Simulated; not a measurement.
**The In2S2 monolayer between two gates**

Wanted: Fermi level and gate voltage of the In2S2 monolayer as it is charged.

Calculated with an electronic-structure code; plane-wave DFT, PBE-D3(BJ), built-in PAW.

**1. The starting structure**

The cell holds 4 atoms: 2 S and 2 In. Cell: a = 3.900 Å, b = 3.900 Å, c = 41.013 Å, α = 90.0°, β = 90.0°, γ = 120.0°. Vacuum lies along c.

**2. Relaxing the slab**

The starting cell is a guess, so the in-plane lattice and the atoms are relaxed first, with the slab cut off from its images along the normal.

input.yaml

```yaml
crystal:
  lattice:
    - [3.9, 0.0, 0.0]
    - [-1.95, 3.3774990748, 0.0]
    - [0.0, 0.0, 41.0125560965]
  atoms:
    - { symbol: S, position: [0.3333333333, 0.6666666667, 0.4388899818] }
    - { symbol: In, position: [0.0, 0.0, 0.465376457] }
    - { symbol: In, position: [0.0, 0.0, 0.534623543] }
    - { symbol: S, position: [0.3333333333, 0.6666666667, 0.5611100182] }
  periodic: [true, true, false]
kpoints:
  mp_grid: { grid: [12, 12, 1] }
hamiltonian:
  xc: pbe
  dispersion: d3bj
scf:
  occupations: { method: fermi_dirac, width: 0.05 }
  convergence: { dr2_threshold: 1.0e-09 }
relax:
  f_tol: 0.004
  max_steps: 90
  cell: {}
output:
  write_potential: true
  write_density: true
  volumetric_format: npy
```

Launch:

```
dft run input.yaml --threads 4 --pin off --max-ram 8192MiB --backend cpu --events-out ev --progress --plain --runs-dir out
```

Numbers of over 12 decimals in the logs are rounded to 6 here.

What it wrote:

```text
Warning: relax.cell: scf.convergence.dr2_threshold = 1e-9 eV is looser than the 1.77480525013e-10 eV advised for a relaxation that steers and ends on the stress (1e-10 eV for each atom of the cell: 4, times the square of relax.cell.stress_2d_tol = 0.05 N/m over 15.0 Å (the atoms' height at the walk's start and 5 Å past either face), 3.331e-2 GPa, over a crystal's default 0.05). What an SCF threshold leaves in a stress goes as its square root, and in the free energy as the threshold itself, and one threshold admits the most on a small cell: [figures from the program's tests cut] Set scf.convergence.dr2_threshold to 1.77480525013e-10 eV or tighter. [rest of the remark cut]
Engine: dft, x86_64-unknown-linux-gnu
Pseudopotentials: kind: paw
Pseudopotential: S, paw, valence charge 6, recommended cutoff 420 eV (normal), S.paw
Pseudopotential: In, paw, valence charge 13, recommended cutoff 420 eV (normal), In.paw
Functional definition: PBE
  parameter kappa = 0.804
  parameter beta = 0.066725
  exchange = pbe_x(kappa = kappa, mu = beta*pi^2/3)
  correlation = pbe_c(beta = beta)
Crystal: 4 atoms, lattice volume = 540.227 Å³
Basis set: ecut = 420 eV, 10709 PW (Γ), exchange–correlation on 54×54×576 points (8 copies of the dense FFT grid, shifted against one another)
Bands: 23, of which v1, the nominal top of the filled ones, is band 19 counted from 1 (18 counted from 0)
Symmetry: 12 space group operations
Space group: P-6m2 (ITA 187), of the structure as read, at distance tolerance 8.1e-5 Å
k-points: 19 of 144 (time reversal used)
Non-local potential: S, projectors of the file, l = 0: 2, l = 1: 2, l = 2: 2
Non-local potential: In, projectors of the file, l = 0: 2, l = 1: 2, l = 2: 2, l = 3: 2
PAW form: soft (Blöchl's): semilocal exchange-correlation on the pseudo side does not see the compensation charge
PAW one-centre angular grid: S, 110 points (default); XC on 64 Gauss nodes
PAW one-centre angular grid: In, 590 points (default); XC on 64 Gauss nodes
Initial density: superposition of atomic densities (neutral atoms: chi_scale 0, normalization atom), corrected by the library's trained network
Initial wavefunctions: pseudopotential atomic-orbital guess
Functional: x = pbe(κ = 0.804, μ = 0.219515), c = pbe(β = 0.066725)
SCF iter   1: F=—  HF=-13002.707054 eV  |F-HF|=—  |Δ(HF+E_count)|=         —  Δρ=9.43e-4  dr2=9.23e-3  ethr=1.77e-3  ⟨swp⟩=12.5  Hψ=3259  notcnv=0
preconditioner: auto → Resta (q_TF=auto, 1.753 Å⁻¹)  ε∞=1.5  [insulator: Δε(μ)=1.500 eV  Ē_g=13.478 eV  σ=0.050 eV  W_gap=1.00  n_scr=22 (ndim 8)  ℏωp=9.8 eV  f_vac=0.783  D(μ)=0.00/eV (n_scr^D=0)  ε∞_Penn≈1.5  vacuum switching on, ρ_ref=1.3e-2 e/Å³]
SCF iter   2: F=—  HF=-13002.707086 eV  |F-HF|=—  |Δ(HF+E_count)|=   3.20e-5  Δρ=3.34e-4  dr2=2.54e-3  ethr=2.43e-5  ⟨swp⟩=3.6  Hψ=1378  notcnv=0
SCF iter   3: F=—  HF=-13002.706995 eV  |F-HF|=—  |Δ(HF+E_count)|=   9.12e-5  Δρ=1.98e-4  dr2=3.21e-4  ethr=6.69e-6  ⟨swp⟩=3.4  Hψ=860  notcnv=0
SCF iter   4: F=—  HF=-13002.707364 eV  |F-HF|=—  |Δ(HF+E_count)|=   3.69e-4  Δρ=7.58e-5  dr2=3.90e-5  ethr=8.45e-7  ⟨swp⟩=3.3  Hψ=918  notcnv=0
SCF iter   5: F=—  HF=-13002.707457 eV  |F-HF|=—  |Δ(HF+E_count)|=   9.27e-5  Δρ=1.89e-5  dr2=2.24e-6  ethr=1.03e-7  ⟨swp⟩=2.7  Hψ=726  notcnv=0
SCF iter   6: F=—  HF=-13002.707542 eV  |F-HF|=—  |Δ(HF+E_count)|=   8.53e-5  Δρ=3.90e-6  dr2=7.07e-8  ethr=5.89e-9  ⟨swp⟩=3.2  Hψ=920  notcnv=0
SCF iter   7: F=—  HF=-13002.707542 eV  |F-HF|=—  |Δ(HF+E_count)|=   1.32e-7  Δρ=5.19e-7  dr2=1.53e-9  ethr=1.86e-10  ⟨swp⟩=3.1  Hψ=969  notcnv=0
SCF iter   8: F=-13002.707542 eV  HF=-13002.707542 eV  |F-HF|=7.39e-10  |Δ(HF+E_count)|=   6.73e-9  Δρ=1.50e-7  dr2=1.43e-10  ethr=2.63e-12  ⟨swp⟩=11.8  Hψ=3707  notcnv=0
SCF 1 converged in 8 iterations: F = -13002.707542 eV  dr2 = 1.43e-10
  greatest PAW one-centre occupation: 0.982 electrons in one spin orbital (limit 2), on the In atom at site 2 (counted from 0), in its partial waves of l = 2
relax step   1: F+E_penalty+E_count = -13002.70754221 eV  Δ(F+E_penalty+E_count) = +0.000e0 eV  max|allowed force component| = 7.863e-1 eV/Å  Δτ_max = 0.0000 Å  P = +1.426 N/m  Ω = 540.227 Å³  fix = [c, alpha, beta]  reactions: c +0.000 N/m  (8 SCF iters, accepted)
Crystal: 4 atoms, lattice volume = 532.849 Å³
Basis set: ecut = 420 eV, 10517 PW (Γ), exchange–correlation on 54×54×576 points (8 copies of the dense FFT grid, shifted against one another)
Initial density: handed on by an earlier stage of this run
Initial wavefunctions: those handed on with the density
iter 1 solved again at ethr=1.54e-4 eV; its pass at ethr=3.10e-3 eV (dr2=5.84e-2 eV) is discarded
SCF iter   1: F=—  HF=-13002.737918 eV  |F-HF|=—  |Δ(HF+E_count)|=         —  Δρ=2.50e-3  dr2=5.86e-2  ethr=1.54e-4  ⟨swp⟩=2.3  Hψ=3640  notcnv=0
preconditioner: auto → Resta (q_TF=auto, 1.757 Å⁻¹)  ε∞=1.6  [insulator: Δε(μ)=1.997 eV  Ē_g=13.333 eV  σ=0.050 eV  W_gap=1.00  n_scr=22 (ndim 8)  ℏωp=9.9 eV  f_vac=0.781  D(μ)=0.00/eV (n_scr^D=0)  ε∞_Penn≈1.6  vacuum switching on, ρ_ref=1.3e-2 e/Å³]
SCF iter   2: F=—  HF=-13002.725555 eV  |F-HF|=—  |Δ(HF+E_count)|=   1.24e-2  Δρ=1.54e-3  dr2=2.23e-2  ethr=1.54e-4  ⟨swp⟩=3.8  Hψ=977  notcnv=0
SCF iter   3: F=—  HF=-13002.721794 eV  |F-HF|=—  |Δ(HF+E_count)|=   3.76e-3  Δρ=6.71e-4  dr2=4.97e-3  ethr=5.87e-5  ⟨swp⟩=3.9  Hψ=1032  notcnv=0
SCF iter   4: F=—  HF=-13002.720957 eV  |F-HF|=—  |Δ(HF+E_count)|=   8.37e-4  Δρ=3.20e-4  dr2=8.82e-4  ethr=1.31e-5  ⟨swp⟩=2.3  Hψ=723  notcnv=0
SCF iter   5: F=—  HF=-13002.720820 eV  |F-HF|=—  |Δ(HF+E_count)|=   1.37e-4  Δρ=7.18e-5  dr2=3.33e-5  ethr=2.32e-6  ⟨swp⟩=2.7  Hψ=802  notcnv=0
SCF iter   6: F=—  HF=-13002.720839 eV  |F-HF|=—  |Δ(HF+E_count)|=   1.87e-5  Δρ=9.19e-6  dr2=8.18e-7  ethr=8.77e-8  ⟨swp⟩=2.7  Hψ=901  notcnv=0
SCF iter   7: F=—  HF=-13002.720916 eV  |F-HF|=—  |Δ(HF+E_count)|=   7.74e-5  Δρ=2.30e-6  dr2=3.33e-8  ethr=2.15e-9  ⟨swp⟩=3.1  Hψ=991  notcnv=0
SCF iter   8: F=—  HF=-13002.720916 eV  |F-HF|=—  |Δ(HF+E_count)|=   2.63e-8  Δρ=5.40e-7  dr2=1.58e-9  ethr=8.76e-11  ⟨swp⟩=3.2  Hψ=1051  notcnv=0
SCF iter   9: F=-13002.720916 eV  HF=-13002.720916 eV  |F-HF|=6.91e-11  |Δ(HF+E_count)|=  2.00e-10  Δρ=1.33e-7  dr2=7.67e-11  ethr=2.63e-12  ⟨swp⟩=10.4  Hψ=3507  notcnv=0
SCF 2 converged in 9 iterations: F = -13002.720916 eV  dr2 = 7.67e-11
relax step   2: F+E_penalty+E_count = -13002.72091612 eV  Δ(F+E_penalty+E_count) = -1.337e-2 eV  max|allowed force component| = 9.980e-1 eV/Å  Δτ_max = 0.0795 Å  P = -0.833 N/m  Ω = 532.849 Å³  energy of the carried Pulay correction = +3.032e-4 eV  fix = [c, alpha, beta]  reactions: c +0.000 N/m  (9 SCF iters, accepted)
Crystal: 4 atoms, lattice volume = 534.077 Å³
Basis set: ecut = 420 eV, 10553 PW (Γ), exchange–correlation on 54×54×576 points (8 copies of the dense FFT grid, shifted against one another)
iter 1 solved again at ethr=2.42e-5 eV; its pass at ethr=3.10e-3 eV (dr2=9.21e-3 eV) is discarded
SCF iter   1: F=—  HF=-13002.774820 eV  |F-HF|=—  |Δ(HF+E_count)|=         —  Δρ=1.82e-3  dr2=9.20e-3  ethr=2.42e-5  ⟨swp⟩=3.2  Hψ=3651  notcnv=0
preconditioner: auto → Resta (q_TF=auto, 1.756 Å⁻¹)  ε∞=1.5  [insulator: Δε(μ)=1.851 eV  Ē_g=13.367 eV  σ=0.050 eV  W_gap=1.00  n_scr=22 (ndim 8)  ℏωp=9.9 eV  f_vac=0.780  D(μ)=0.00/eV (n_scr^D=0)  ε∞_Penn≈1.5  vacuum switching on, ρ_ref=1.3e-2 e/Å³]
SCF iter   2: F=—  HF=-13002.772281 eV  |F-HF|=—  |Δ(HF+E_count)|=   2.54e-3  Δρ=7.92e-4  dr2=1.83e-3  ethr=2.42e-5  ⟨swp⟩=2.6  Hψ=809  notcnv=0
SCF iter   3: F=—  HF=-13002.772170 eV  |F-HF|=—  |Δ(HF+E_count)|=   1.11e-4  Δρ=2.03e-4  dr2=7.55e-4  ethr=4.82e-6  ⟨swp⟩=3.1  Hψ=908  notcnv=0
SCF iter   4: F=—  HF=-13002.772050 eV  |F-HF|=—  |Δ(HF+E_count)|=   1.20e-4  Δρ=8.40e-5  dr2=9.70e-5  ethr=1.99e-6  ⟨swp⟩=3.0  Hψ=786  notcnv=0
SCF iter   5: F=—  HF=-13002.771983 eV  |F-HF|=—  |Δ(HF+E_count)|=   6.76e-5  Δρ=2.76e-5  dr2=4.61e-6  ethr=2.55e-7  ⟨swp⟩=3.1  Hψ=852  notcnv=0
SCF iter   6: F=—  HF=-13002.771986 eV  |F-HF|=—  |Δ(HF+E_count)|=   3.72e-6  Δρ=5.79e-6  dr2=1.84e-7  ethr=1.21e-8  ⟨swp⟩=3.0  Hψ=941  notcnv=0
SCF iter   7: F=—  HF=-13002.772065 eV  |F-HF|=—  |Δ(HF+E_count)|=   7.85e-5  Δρ=1.39e-6  dr2=9.20e-9  ethr=4.85e-10  ⟨swp⟩=3.2  Hψ=1030  notcnv=0
SCF iter   8: F=-13002.772065 eV  HF=-13002.772065 eV  |F-HF|=2.76e-10  |Δ(HF+E_count)|=   1.33e-8  Δρ=3.16e-7  dr2=6.58e-10  ethr=2.63e-12  ⟨swp⟩=11.7  Hψ=3865  notcnv=0
SCF 3 converged in 8 iterations: F = -13002.772065 eV  dr2 = 6.58e-10
relax step   3: F+E_penalty+E_count = -13002.77206478 eV  Δ(F+E_penalty+E_count) = -5.115e-2 eV  max|allowed force component| = 4.959e-2 eV/Å  Δτ_max = 0.0644 Å  P = -0.091 N/m  Ω = 534.077 Å³  energy of the carried Pulay correction = +2.525e-4 eV  fix = [c, alpha, beta]  reactions: c +0.000 N/m  (8 SCF iters, accepted)
[...]
relax step   4: F+E_penalty+E_count = -13002.77244057 eV  Δ(F+E_penalty+E_count) = -3.758e-4 eV  max|allowed force component| = 8.962e-3 eV/Å  Δτ_max = 0.0046 Å  P = -0.046 N/m  Ω = 533.535 Å³  energy of the carried Pulay correction = +2.748e-4 eV  fix = [c, alpha, beta]  reactions: c +0.000 N/m  (7 SCF iters, accepted)
[...]
relax step   5: F+E_penalty+E_count = -13002.77248822 eV  Δ(F+E_penalty+E_count) = -4.764e-5 eV  max|allowed force component| = 2.281e-3 eV/Å  Δτ_max = 0.0012 Å  P = -0.014 N/m  Ω = 533.087 Å³  energy of the carried Pulay correction = +2.934e-4 eV  fix = [c, alpha, beta]  reactions: c +0.000 N/m  (6 SCF iters, accepted)
Initial wavefunctions: pseudopotential atomic-orbital guess (no wavefunctions were taken with the density)
iter 1 solved again at ethr=1.62e-7 eV; its pass at ethr=3.10e-3 eV (dr2=6.17e-5 eV) is discarded
SCF iter   1: F=—  HF=-13002.772172 eV  |F-HF|=—  |Δ(HF+E_count)|=         —  Δρ=8.86e-6  dr2=7.24e-8  ethr=1.62e-7  ⟨swp⟩=5.2  Hψ=5357  notcnv=0
SCF iter   2: F=—  HF=-13002.772210 eV  |F-HF|=—  |Δ(HF+E_count)|=   3.78e-5  Δρ=4.12e-6  dr2=1.51e-8  ethr=1.91e-10  ⟨swp⟩=4.2  Hψ=1441  notcnv=0
SCF iter   3: F=—  HF=-13002.772210 eV  |F-HF|=—  |Δ(HF+E_count)|=   2.04e-8  Δρ=7.44e-7  dr2=1.34e-9  ethr=3.97e-11  ⟨swp⟩=2.3  Hψ=854  notcnv=0
SCF iter   4: F=—  HF=-13002.772210 eV  |F-HF|=—  |Δ(HF+E_count)|=  6.78e-10  Δρ=2.45e-7  dr2=1.27e-9  ethr=2.63e-12  ⟨swp⟩=17.1  Hψ=4138  notcnv=0
SCF iter   5: F=-13002.772210 eV  HF=-13002.772210 eV  |F-HF|=4.91e-11  |Δ(HF+E_count)|=  2.09e-10  Δρ=7.18e-8  dr2=4.05e-11  ethr=2.63e-12  ⟨swp⟩=7.1  Hψ=2927  notcnv=0
SCF 6 converged in 5 iterations: F = -13002.772210 eV  dr2 = 4.05e-11
relax step   6: F+E_penalty+E_count = -13002.77221025 eV  Δ(F+E_penalty+E_count) = +2.780e-4 eV  max|allowed force component| = 2.217e-3 eV/Å  Δτ_max = 0.0000 Å  P = -0.015 N/m  Ω = 533.087 Å³  fix = [c, alpha, beta]  reactions: c +0.000 N/m  stress off target by 1.52e-2 N/m on what of the cell is left free  SCF on the basis re-selected at this cell (its energy is not comparable with the rows above)  (5 SCF iters)
basis re-selected at this cell: Δ(F+E_penalty+E_count) = +2.780e-4 eV, ΔP = -0.001 N/m vs the last step (what re-selecting the basis moved, of the pressure what is left beyond the Pulay correction that the steps carried, after the strain that the cell walked since its last selection, with what the two solves' SCF thresholds leave and, on support functions, any second-order correction that the steps lacked; it is no m [...]
WARN: The output density's exchange-correlation potential varies sharply where the density is thin. Do not read a vacuum level from v_tot or v_xc, or from such a field of the output density. On a cell that repeats whose density bears no net charge and no dipole along the vacuum's axis use v_es (v_loc + v_h of the components); under efield.dipole_correction with no amplitude use v_es + v_field, which holds any externa [...]
SCF converged after 5 iterations
Free energy (F): -13002.772210 eV
Harris-Foulkes:  -13002.772210 eV  (|F-HF|=4.91e-11)
Internal energy: -13002.772210 eV  (E = F + TS)
E sigma→0 (E₀):  -13002.772210 eV
Fermi energy:    -5.396350 eV
--- Per-component energies (eV) ---
  E_band       = -596.391179
  E_kinetic    = 697.959762
  E_local      = -83530.250327  (includes V_loc(G=0)·N_el)
  E_nonlocal   = 792.337431
  E_hartree    = 41216.989483
  E_xc         = -623.436005
  E_vxc        = -371.624733  (∫ρ·V_xc dr)
  E_paw        = -9511.870154  (= ΣΔE_a)
  E_vpaw       = -618.791507  (= ΣTr[D̂ρ^β])
  E_aug_tail   = 0.000055  (compensation charges beyond the density's cutoff)
  E_ewald      = 37956.336808
  E_disp       = -0.839262  (pairwise vdW)
  E_smearing   = -0.000000  (= −TS)
  E_closure    = 0.000000  (closes the sum)
  Σ components = -13002.772210   (vs F -13002.772210, Δ=0.00e0)
--- Forces (eV/Å), atoms counted from 1 ---
  atom   1  S     -0.00000000    -0.00000000     0.00082495
  atom   2  In     0.00000000     0.00000000    -0.00221665
  atom   3  In     0.00000000     0.00000000     0.00221665
  atom   4  S     -0.00000000    -0.00000000    -0.00082495
  max |Σ_I F_I| component: 8.33e-17 eV/Å
--- 2D stress c σ (N/m, compression-positive) ---
       -0.015210       0.000000       0.000000
        0.000000      -0.015210       0.000000
        0.000000       0.000000       0.000000
  P = ½ c Tr σ = -0.0152 N/m
--- Band table (eV; the first three rows and the last of 19) ---
  k-point 0: bands = [... 15 lower, -7.1219, -7.0604, -7.0604, -6.4957, -4.5505, -3.1145, -0.7848, -0.7848]
  k-point 1: bands = [... 15 lower, -7.4063, -7.2016, -7.1315, -6.4496, -4.2351, -2.7767, -1.2219, -0.7207]
  k-point 2: bands = [... 15 lower, -7.9841, -7.4077, -7.3159, -6.4106, -3.7018, -2.4529, -1.6399, -0.6926]
  k-point 18: bands = [... 15 lower, -9.3541, -8.1910, -7.7818, -7.2973, -3.6789, -2.8683, -2.1426, -1.0973]
--- Relaxed structure (5 steps of the walk, 5 accepted, 1 SCFs on fresh bases) ---
  F+E_penalty+E_count = -13002.77221025 eV   max|allowed force component| = 2.217e-3 eV/Å   (the final SCF, on the basis selected at the relaxed cell)
  cell:  # Å, volume = 533.0866 Å³
    - [3.874139, 0, 0.0]
    - [-1.937069, 3.355103, 0.0]
    - [0.0, 0.0, 41.0125560965]
  atoms:
    - { symbol: S, position: [0.333333, 0.666667, 0.436757] }
    - { symbol: In, position: [0, -3.700743415524895e-17, 0.465884] }
    - { symbol: In, position: [0, -3.700743415524895e-17, 0.534116] }
    - { symbol: S, position: [0.333333, 0.666667, 0.563243] }
```

Wall time 30 s (4 threads of Intel Xeon Platinum 8488C (Sapphire Rapids), shared host); peak memory 0.91 GiB.

Relaxation path:

```tsv
step	energy less that of the first step (eV)	largest force component (eV/Å)	volume (Å³)
1	0.0000	0.7863	540.23
2	-0.0134	0.9980	532.85
3	-0.0645	0.0496	534.08
4	-0.0649	0.0090	533.54
5	-0.0649	0.0023	533.09
6*	-0.0647	0.0022	533.09
```

Relaxation steps marked * repeat the geometry before them on a plane-wave basis chosen anew for their cell, so energy and pressure can jump there.

Forces are held to the 12 operations that the run works with; a distortion that breaks them can't arise in this run.

```tsv
cell as run	before	after	change
a (Å)	3.900	3.874	-0.7 %
b (Å)	3.900	3.874	-0.7 %
```

The atoms that moved most (Å, along periodic axes as changes of fractional coordinates times the final cell, across vacuum about the mean position):

```tsv
atom	dx	dy	dz	length
S1	0.000	0.000	-0.087	0.087
S4	0.000	0.000	0.087	0.087
In2	0.000	0.000	0.021	0.021
In3	0.000	0.000	-0.021	0.021
```

Final coordinates:

```xyz
4
Lattice="3.8741 0.0000 0.0000 -1.9371 3.3551 0.0000 0.0000 0.0000 41.0126" Properties=species:S:1:pos:R:3
S     0.0000    2.2367   17.9125
In    0.0000    0.0000   19.1071
In    0.0000    0.0000   21.9055
S     0.0000    2.2367   23.1001
```

This step gave:

- gap on the k-mesh: 1.860 eV

The lattice constant a goes from 3.900 to 3.874 Å.

(Continued in part 2 of 3.)

[Logs are printed without paths, hosts, clocks, repeated set-up lines and the standing remarks that a program may print on its own settings, such as how far it seeks lower states.]

[Hosts, paths, dates, database ids (printed as entryN), source tags and the programs' standing remarks are cut or masked in the printed files.]

[Maps of the electrostatic potential energy from the program leave out the sawtooth potential of an applied field or a dipole correction, so their vacuum need not be flat; planar profiles and work functions include it.]
